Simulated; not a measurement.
# Nb2N(OH)2 MXene monolayer in a perpendicular field, part 2 of 4

Aim: how the Nb2N(OH)2 MXene monolayer screens a field along its normal, and what the field does to its bands. A positive field points along +c.

Plane-wave DFT, PBE-D3(BJ), built-in PAW.

So far. Step 2 (Relaxation): The lattice constant a goes from 3.079 to 3.242 Å.

### 3. Atoms held, field 0, start network

A sawtooth potential applies the field, turning back in the middle of the vacuum. With the dipole correction the typed value is the field outside the slab. The induced dipole is small, so the SCF threshold is tight.

The cell differs from the one that the last finished run ended in (c 44.558 → 24.651 Å).

input.yaml

```yaml
crystal:
  lattice:
    - [3.2415004369, 0.0, 0.0]
    - [-1.6207502184, 2.8072217247, 0.0]
    - [0.0, 0.0, 24.6514651968]
  atoms:
    - { symbol: H, position: [0.3333333333, 0.6666666667, 0.3650898609] }
    - { symbol: O, position: [0.3333333333, 0.6666666667, 0.404684146] }
    - { symbol: Nb, position: [0.6666666667, 0.3333333333, 0.4577797845] }
    - { symbol: "N", position: [0.0, 0.0, 0.5] }
    - { symbol: Nb, position: [0.3333333333, 0.6666666667, 0.5422202155] }
    - { symbol: O, position: [0.6666666667, 0.3333333333, 0.595315854] }
    - { symbol: H, position: [0.6666666667, 0.3333333333, 0.6349101391] }
kpoints:
  mp_grid: { grid: [18, 18, 1] }
  band_path:
    path: [[0, 0, 0], [0.5, 0, 0], [0.33333333, 0.33333333, 0], [0, 0, 0]]
    npoints: 16
hamiltonian:
  xc: pbe
  dispersion: d3bj
scf:
  occupations: { method: fermi_dirac, width: 0.02585 }
  convergence: { dr2_threshold: 1.0e-10 }
efield:
  axis: 3
  dipole_correction: true
  ramp_position: 0.97
  ramp_width: 0.06
  amplitude: 0
output:
  dos: { projected: true, e_range: [-6, 5] }
  bader: true
  write_potential: true
  write_density: true
  volumetric_format: npy
  elf: true
```

The run is started by

```bash
$ dft run input.yaml --threads 4 --pin off --max-ram 6144MiB --backend cpu --events-out ev --progress --plain --runs-dir out
```

Numbers of over 12 decimals in the logs are rounded to 6 here.

The log of the run:

```text
[...]
Crystal: 7 atoms, lattice volume = 224.319 Å³
Basis set: ecut = 420 eV, 4487 PW (Γ)
Bands: 30, of which v1, the nominal top of the filled ones, is band 23 counted from 1 (22 counted from 0)
Symmetry: 6 space group operations
k-points: 37 of 324 (time reversal used)
[...]
SCF iter   1: F=—  HF=-10659.411384 eV  |F-HF|=—  |Δ(HF+E_count)|=         —  Δρ=4.36e-3  dr2=5.05e-1  ethr=1.77e-3  p=0.000 e·Å  D=5.86e-14 V/Å  ΔV_dip=-0.00 eV  dr2_dipole=2.36e-8  V_vac-E_F(+/−)=1.66/1.66 eV  ⟨swp⟩=8.2  Hψ=5586  notcnv=0
efield: sawtooth ramp at fractional position 0.9700 (set: `efield.ramp_position`, or a place that a band, a saddle search or an elastic batch's reference lends), width 0.0600; the density the first Hamiltonian is built on has a dipole p = 0.000 e·Å; the dipole correction subtracts the counter field D = 5.86e-14 V/Å, which shifts the + side's vacuum level by -0.00 eV against the − side's; the planar-averaged density in the ramp window peaks in size at 2.1e-5 e/Å³
[...]
SCF iter   2: F=—  HF=-10659.389824 eV  |F-HF|=—  |Δ(HF+E_count)|=   2.16e-2  Δρ=1.50e-3  dr2=9.84e-2  ethr=1.12e-3  p=0.000 e·Å  D=7.92e-7 V/Å  ΔV_dip=-0.00 eV  dr2_dipole=4.94e-9  V_vac-E_F(+/−)=1.97/1.97 eV  ⟨swp⟩=1.9  Hψ=1542  notcnv=0  defer=36
[...]
SCF iter  11: F=-10659.384069 eV  HF=-10659.384069 eV  |F-HF|=2.69e-10  |Δ(HF+E_count)|=   8.05e-9  Δρ=1.59e-7  dr2=4.48e-11  ethr=1.00e-12  p=-0.000 e·Å  D=-1.36e-9 V/Å  ΔV_dip=0.00 eV  dr2_dipole=3.93e-14  V_vac-E_F(+/−)=2.44/2.44 eV  ⟨swp⟩=9.2  Hψ=4250  notcnv=0
SCF 1 converged in 11 iterations: F = -10659.384069 eV  dr2 = 4.48e-11
[...]
NSCF: frozen V_eff on 49 k-points
efield: sawtooth ramp at fractional position 0.9700 (kept from the solve that this one continues, or follows in the run), width 0.0600; the density the first Hamiltonian is built on has a dipole p = -0.000 e·Å; the dipole correction subtracts the counter field D = -1.36e-9 V/Å, which shifts the + side's vacuum level by +0.00 eV against the − side's; the planar-averaged density in the ramp window peaks in size at 1.7e-6 e/Å³
[...]
SCF converged after 11 iterations
Free energy (F): -10659.384069 eV
[...]
Internal energy: -10659.376429 eV  (E = F + TS)
E sigma→0 (E₀):  -10659.380249 eV
Entropy (-TS):   -0.007640 eV (-1.091 meV/atom)
Fermi energy:    2.649762 eV
Dipole field:    D = 0.000000 V/Å  (p = 0.000000 e·Å, saw-weighted, corrected)
Work function:   Φ+ = 2.4421 eV   Φ− = 2.4422 eV
Levels:          The Fermi level and band energies are counted from a zero that moves with the ramp; work functions are not
[...]
--- Band table (eV; the first three rows and the last of 37) ---
  k-point 0: bands = [... 19 lower, -2.2990, 0.4869, 0.4869, 2.1734, 2.4020, 2.4937, 2.8895, 4.0875, ... 3 higher]
  k-point 1: bands = [... 19 lower, -2.3488, 0.4251, 0.5618, 2.1823, 2.4562, 2.5471, 2.9517, 4.0361, ... 3 higher]
  k-point 2: bands = [... 19 lower, -2.4732, 0.2552, 0.7690, 2.1669, 2.5936, 2.6771, 3.1624, 3.9555, ... 3 higher]
  k-point 36: bands = [... 19 lower, -3.3072, 1.1747, 1.1747, 1.6505, 4.2393, 4.2393, 4.8930, 5.9377, ... 3 higher]
--- Bader charges: 7 sites ---
  site symbol  charge [e]  shift [e]
     0      H      0.4940     0.0017
     1      O     -1.2925     0.0022
     2     Nb      1.6478     0.0007
     3      N     -1.6984     0.0005
     4     Nb      1.6477     0.0007
     5      O     -1.2925     0.0022
     6      H      0.4940     0.0017
  estimated error of the sums over rays = 7.3e-4 e
```

It took 34 s on 4 threads of Arm Neoverse V1, shared host; peak memory 0.66 GiB; 2.2 min of CPU time.

In the SCF lines HF is the Harris–Foulkes energy and dr2 the Hartree energy of the density residual, in eV; the loop may stop once dr2 is under the threshold and the program's other checks hold. Hψ counts applications of the Hamiltonian.

Numbers from this step:

```
energy at zero smearing   : -10659.3802 eV
work function, upper face : 2.442 eV
dipole along the normal   : 3.10e-7 e·Å
```

Running mean over a fixed 2.6 Å (it still follows the layers) of the planar mean; the ramp of the sawtooth is left out. Electron's electrostatic potential energy less the Fermi level against z:

```
z (Å)  electron's electrostatic potential energy less the Fermi level (eV)
  3.5                                                                 2.44
  4.0                                                                 2.43
  4.5                                                                 2.43
  5.0                                                                 2.41
  5.5                                                                 2.38
  6.0                                                                 2.32
  6.5                                                                 2.21
  7.0                                                                 2.00
  7.5                                                                 1.59
  8.0                                                                0.897
  8.5                                                              -0.0637
  9.0                                                                -1.72
  9.5                                                                -3.83
 10.0                                                                -7.38
 10.5                                                                -10.6
 11.0                                                                -12.8
 11.5                                                                -14.1
 12.0                                                                -15.8
 12.5                                                                -16.2
 13.0                                                                -14.6
 13.5                                                                -13.2
 14.0                                                                -11.4
 14.5                                                                -8.49
 15.0                                                                -4.77
 15.5                                                                -2.26
 16.0                                                               -0.533
 16.5                                                                0.700
 17.0                                                                 1.37
 17.5                                                                 1.91
 18.0                                                                 2.16
 18.5                                                                 2.29
 19.0                                                                 2.36
 19.5                                                                 2.40
 20.0                                                                 2.42
 20.5                                                                 2.43
 21.0                                                                 2.44
 21.5                                                                 2.44
```

The density of states has structure finer than the step of the table below, so its rows give means over 0.2 eV, whole bins alone (the curve runs from -6 to 1.17 eV). Peaks (eV: height): -5.81: 21.2, -2.72: 3.66, -0.46: 4.97, 0.45: 5.90.

The density of states by energy, zero at the Fermi level; means over each step:

energy (eV), density of states (states/eV a cell) and a bar:
```
     -5.8       11.9 ##############################
     -5.6        2.6 #######
     -5.4        2.4 ######
     -5.2        0.8 ##
     -5.0        0.4 #
     -4.8        0.0 
     -4.6        0.0 
     -4.4        0.0 
     -4.2        0.0 
     -4.0        0.0 
     -3.8        0.6 ##
     -3.6        0.9 ##
     -3.4        1.0 ###
     -3.2        1.1 ###
     -3.0        1.3 ###
     -2.8        2.0 #####
     -2.6        1.4 ###
     -2.4        0.9 ##
     -2.2        0.6 #
     -2.0        0.6 #
     -1.8        0.9 ##
     -1.6        1.8 #####
     -1.4        1.4 ####
     -1.2        1.2 ###
     -1.0        0.9 ##
     -0.8        0.9 ##
     -0.6        1.2 ###
     -0.4        2.5 ######
     -0.2        1.9 #####
      0.0        2.9 #######
      0.2        3.0 #######
      0.4        4.0 ##########
      0.6        2.4 ######
      0.8        1.7 ####
      1.0        2.1 #####
```

Projected DOS per atom over height of the atomic layer and energy from the Fermi level. Layers: H O Nb N Nb O H from below.

Ten even steps from '0' (0.00 states/eV) to '9' (2.86 states/eV), each cell a mean:
```
0020200
0010100
0041400
0020200
0020200
0020200
0010100
0010100
0020200
0010100
0010100
0010100
0020200
0010100
0010100
0000000
0000000
0000000
0000000
0100010
0301030
0938390
```
Columns: height of the atomic layer (Å) from 9 to 15.7 (not evenly spaced); rows upwards: energy from the Fermi level (eV) from -5.96 to 1.15.

Electronic bands along the path, in eV, zero at the Fermi level:

```
  point  band 20  band 21  band 22  band 23  band 24  band 25  band 26  band 27
      Γ    -4.95    -2.16    -2.16    -0.48    -0.25    -0.16     0.24     1.44
halfway    -5.42    -3.11    -1.00    -0.51     0.42     0.90     1.33     1.39
      M    -5.38    -3.88     0.41     0.50     1.44     1.54     1.92     2.48
halfway    -5.74    -3.03    -0.31    -0.21     1.43     1.88     2.02     2.81
      K    -5.96    -1.48    -1.48    -1.00     1.59     1.59     2.24     3.29
halfway    -5.73    -2.72    -1.76     0.28     0.84     0.87     1.40     1.40
      Γ    -4.95    -2.16    -2.16    -0.48    -0.25    -0.16     0.24     1.44
```

Valence density in the ca plane at fractional y = 0.333, with atoms of Nb and O and H within 0.2 Å of it. It is the smooth field of the valence electrons, not physical close to the nuclei.

Ten steps, logarithmic in the rise over the least value, from '0' (0.0 e/Å³) to '9' (6.7 e/Å³), each cell a mean:
```
00000000000000011235675433334554321000000000
00000000000000001258998533235898642000000000
00000000000000001268998633236999763100000000
00000000000000001257897533235787542000000000
00000000000000012235665443333554311000000000
00000000000000123333334444543222100000000000
00000000000000123433234445553211000000000000
00000000000000123333344444443322100000000000
```
Columns run along c (16.0 Å, from fractional 0.15 to 0.80 of the cell), rows up along a (3.2 Å). Atoms in or near the plane, at fractional coordinates: Nb at (0.46, 0.67), O at (0.60, 0.67), H at (0.63, 0.67).

ELF in the ca plane at fractional y = 0.333, with atoms of Nb and O and H within 0.2 Å of it. It is the smooth field of the valence electrons, not physical close to the nuclei.

Ten even steps from '0' (0.00) to '9' (0.97), each cell a mean:
```
00000001223321000001112564222112677543100123
00000001123321000000026767422114877888410123
00000001133321000000137536623115745999510123
00000001123321000000026767422114877787310123
00000001223321000012212453222111576432100123
00000001223321000124541112432231122100000133
00000001223321000124652113542243100000000223
00000001223321000123541112342221122100000133
```
Columns run along c (16.0 Å, from fractional 0.11 to 0.76 of the cell), rows up along a (3.2 Å). Atoms in or near the plane, at fractional coordinates: Nb at (0.46, 0.67), O at (0.60, 0.67), H at (0.63, 0.67).

Electrostatic potential energy in the ca plane at fractional y = 0.333, with atoms of Nb and O and H within 0.2 Å of it. With pseudopotentials it is smooth inside the atoms' cores, unlike the true potential.

Ten even steps from '0' (-50 eV) to '9' (5 eV), each cell a mean:
```
99999999974336888888889999999999999999999999
99999999840002799996225679999999999999999999
99999999730001699994002148999999999999999999
99999999850003799997336679999999999999999999
99999999975347888888889999999999999999999999
99999999998888887678999999999999999999999999
99999999999999876568999999999999999999999999
99999999998888887778999999999999999999999999
```
Columns run along c (16.0 Å, from fractional 0.29 to 0.94 of the cell; values clipped at the 3rd and 97th percentile), rows up along a (3.2 Å). Atoms in or near the plane, at fractional coordinates: Nb at (0.46, 0.67), O at (0.60, 0.67), H at (0.63, 0.67).

The work function of the upper face is 2.44 eV.

### 4. Atoms held, field 0.05 V/Å

input.yaml: that of step 3 with these lines changed.

```diff
@@ -29,6 +29,4 @@
   ramp_width: 0.06
-  amplitude: 0
+  amplitude: 0.05
 output:
-  dos: { projected: true, e_range: [-6, 5] }
-  bader: true
   write_potential: true
@@ -36,2 +34 @@
   volumetric_format: npy
-  elf: true
```

The log of the run:

```text
[...]
Crystal: 7 atoms, lattice volume = 224.319 Å³
Basis set: ecut = 420 eV, 4487 PW (Γ)
Bands: 30, of which v1, the nominal top of the filled ones, is band 23 counted from 1 (22 counted from 0)
Symmetry: 6 space group operations
k-points: 37 of 324 (time reversal used)
[...]
k-point 0: bands = [... 19 lower, -2.2998, 0.4862, 0.4862, 2.1727, 2.4006, 2.4935, 2.8888, 4.0867, ... 3 higher]
  k-point 1: bands = [... 19 lower, -2.3496, 0.4244, 0.5611, 2.1815, 2.4548, 2.5469, 2.9510, 4.0351, ... 3 higher]
  k-point 2: bands = [... 19 lower, -2.4740, 0.2544, 0.7683, 2.1662, 2.5922, 2.6769, 3.1617, 3.9546, ... 3 higher]
  k-point 36: bands = [... 19 lower, -3.3037, 1.1736, 1.1743, 1.6498, 4.2385, 4.2386, 4.8922, 5.9348, ... 3 higher]
[key lines of the parts left out:]
SCF converged after 18 iterations
Free energy (F): -10659.384849 eV
Fermi energy:    2.649075 eV
Dipole field:    D = 0.025182 V/Å  (p = 0.031217 e·Å, saw-weighted, corrected)
```

Elapsed: 16 s, on 4 threads; peak memory 0.63 GiB; 62 s of CPU time.

The dipole is 0.0312 e·Å.

### 5. Single point, field -0.05 V/Å

input.yaml: that of step 4 with these lines changed.

```diff
@@ -29,3 +29,3 @@
   ramp_width: 0.06
-  amplitude: 0.05
+  amplitude: -0.05
 output:
```

The log of the run:

```text
[...]
Crystal: 7 atoms, lattice volume = 224.319 Å³
Basis set: ecut = 420 eV, 4487 PW (Γ)
Bands: 30, of which v1, the nominal top of the filled ones, is band 23 counted from 1 (22 counted from 0)
Symmetry: 6 space group operations
k-points: 37 of 324 (time reversal used)
[...]
k-point 0: bands = [... 19 lower, -2.2998, 0.4862, 0.4862, 2.1727, 2.4006, 2.4935, 2.8888, 4.0867, ... 3 higher]
  k-point 1: bands = [... 19 lower, -2.3496, 0.4244, 0.5611, 2.1815, 2.4548, 2.5469, 2.9510, 4.0351, ... 3 higher]
  k-point 2: bands = [... 19 lower, -2.4740, 0.2544, 0.7683, 2.1662, 2.5922, 2.6769, 3.1617, 3.9546, ... 3 higher]
  k-point 36: bands = [... 19 lower, -3.3037, 1.1736, 1.1743, 1.6498, 4.2385, 4.2386, 4.8922, 5.9348, ... 3 higher]
[key lines of the parts left out:]
SCF converged after 18 iterations
Free energy (F): -10659.384849 eV
Fermi energy:    2.649075 eV
Dipole field:    D = -0.025183 V/Å  (p = -0.031219 e·Å, saw-weighted, corrected)
```

Elapsed: 16 s, on 4 threads; peak memory 0.64 GiB.

The dipole is -0.0312 e·Å.

### 6. Atoms held, field 0.1 V/Å

input.yaml: that of step 5 with these lines changed.

```diff
@@ -27,5 +27,5 @@
   dipole_correction: true
-  ramp_position: 0.97
-  ramp_width: 0.06
-  amplitude: -0.05
+  ramp_position: 0.9193
+  ramp_width: 0.1615
+  amplitude: 0.1
 output:
```

The log of the run:

```text
[...]
Crystal: 7 atoms, lattice volume = 224.319 Å³
Basis set: ecut = 420 eV, 4487 PW (Γ)
Bands: 30, of which v1, the nominal top of the filled ones, is band 23 counted from 1 (22 counted from 0)
Symmetry: 6 space group operations
k-points: 37 of 324 (time reversal used)
[...]
k-point 0: bands = [... 19 lower, -2.3024, 0.4840, 0.4840, 2.1703, 2.3965, 2.4925, 2.8865, 4.0844, ... 3 higher]
  k-point 1: bands = [... 19 lower, -2.3522, 0.4222, 0.5589, 2.1792, 2.4504, 2.5463, 2.9487, 4.0318, ... 3 higher]
  k-point 2: bands = [... 19 lower, -2.4766, 0.2522, 0.7660, 2.1639, 2.5880, 2.6762, 3.1593, 3.9519, ... 3 higher]
  k-point 36: bands = [... 19 lower, -3.3019, 1.1709, 1.1725, 1.6475, 4.2362, 4.2363, 4.8899, 5.9303, ... 3 higher]
[key lines of the parts left out:]
SCF converged after 20 iterations
Free energy (F): -10659.387189 eV
Fermi energy:    2.646949 eV
Dipole field:    D = 0.050351 V/Å  (p = 0.062419 e·Å, saw-weighted, corrected)
```

Elapsed: 17 s, on 4 threads; peak memory 0.64 GiB; 66 s of CPU time.

The dipole is 0.0624 e·Å.

### 7. Single point, field 0.2 V/Å

input.yaml: that of step 6 with these lines changed.

```diff
@@ -29,3 +29,3 @@
   ramp_width: 0.1615
-  amplitude: 0.1
+  amplitude: 0.2
 output:
```

The log of the run:

```text
[...]
Crystal: 7 atoms, lattice volume = 224.319 Å³
Basis set: ecut = 420 eV, 4487 PW (Γ)
Bands: 30, of which v1, the nominal top of the filled ones, is band 23 counted from 1 (22 counted from 0)
Symmetry: 6 space group operations
k-points: 37 of 324 (time reversal used)
[...]
k-point 0: bands = [... 19 lower, -2.3132, 0.4749, 0.4749, 2.1605, 2.3802, 2.4881, 2.8772, 4.0749, ... 3 higher]
  k-point 1: bands = [... 19 lower, -2.3630, 0.4130, 0.5497, 2.1696, 2.4333, 2.5431, 2.9393, 4.0160, ... 3 higher]
  k-point 2: bands = [... 19 lower, -2.4872, 0.2429, 0.7568, 2.1544, 2.5715, 2.6728, 3.1496, 3.9405, ... 3 higher]
  k-point 36: bands = [... 19 lower, -3.3041, 1.1609, 1.1639, 1.6379, 4.2267, 4.2269, 4.8802, 5.9164, ... 3 higher]
[key lines of the parts left out:]
SCF converged after 19 iterations
Free energy (F): -10659.396564 eV
Fermi energy:    2.638058 eV
Dipole field:    D = 0.100953 V/Å  (p = 0.125148 e·Å, saw-weighted, corrected)
```

Run time: 17 s. Hardware: 4 threads; peak memory 0.64 GiB; 65 s of CPU time.

The dipole is 0.125 e·Å.

### 8. Atoms held, field 0.3 V/Å

input.yaml: that of step 7 with these lines changed.

```diff
@@ -27,6 +27,8 @@
   dipole_correction: true
-  ramp_position: 0.9193
-  ramp_width: 0.1615
-  amplitude: 0.2
+  ramp_position: 0.9164
+  ramp_width: 0.1673
+  amplitude: 0.3
 output:
+  dos: { projected: true, e_range: [-6, 5] }
+  bader: true
   write_potential: true
@@ -34 +36,2 @@
   volumetric_format: npy
+  elf: true
```

The log of the run:

```text
[...]
Crystal: 7 atoms, lattice volume = 224.319 Å³
Basis set: ecut = 420 eV, 4487 PW (Γ)
Bands: 30, of which v1, the nominal top of the filled ones, is band 23 counted from 1 (22 counted from 0)
Symmetry: 6 space group operations
k-points: 37 of 324 (time reversal used)
[...]
k-point 36: bands = [... 19 lower, -3.3152, 1.1430, 1.1474, 1.6202, 4.2091, 4.2094, 4.8624, 5.8945, ... 3 higher]
--- Bader charges: 7 sites ---
  site symbol  charge [e]  shift [e]
     0      H      0.4779     0.0017
     1      O     -1.2944     0.0022
     2     Nb      1.6514     0.0007
     3      N     -1.6982     0.0005
     4     Nb      1.6426     0.0007
     5      O     -1.2888     0.0021
     6      H      0.5095     0.0017
  estimated error of the sums over rays = 7.0e-4 e
[key lines of the parts left out:]
SCF converged after 19 iterations
Free energy (F): -10659.412238 eV
Fermi energy:    2.621552 eV
Dipole field:    D = 0.152075 V/Å  (p = 0.188521 e·Å, saw-weighted, corrected)
```

Wall time 39 s (4 threads); peak memory 0.64 GiB.

The dipole is 0.189 e·Å.

(Continued in part 3 of 4.)

[Logs are printed without paths, hosts, clocks, repeated set-up lines and the standing remarks that a program may print on its own settings, such as how far it seeks lower states.]

[Hosts, paths, dates, database ids (printed as entryN), source tags and the programs' standing remarks are cut or masked in the printed files.]

[Maps of the electrostatic potential energy from the program leave out the sawtooth potential of an applied field or a dipole correction, so their vacuum need not be flat; planar profiles and work functions include it.]

[The density of states shown here was stored with 400 of the rows of the run's finer table, so its peaks can read low, often by over a quarter, or be missed, and its means over a window can be off by a tenth or more.]
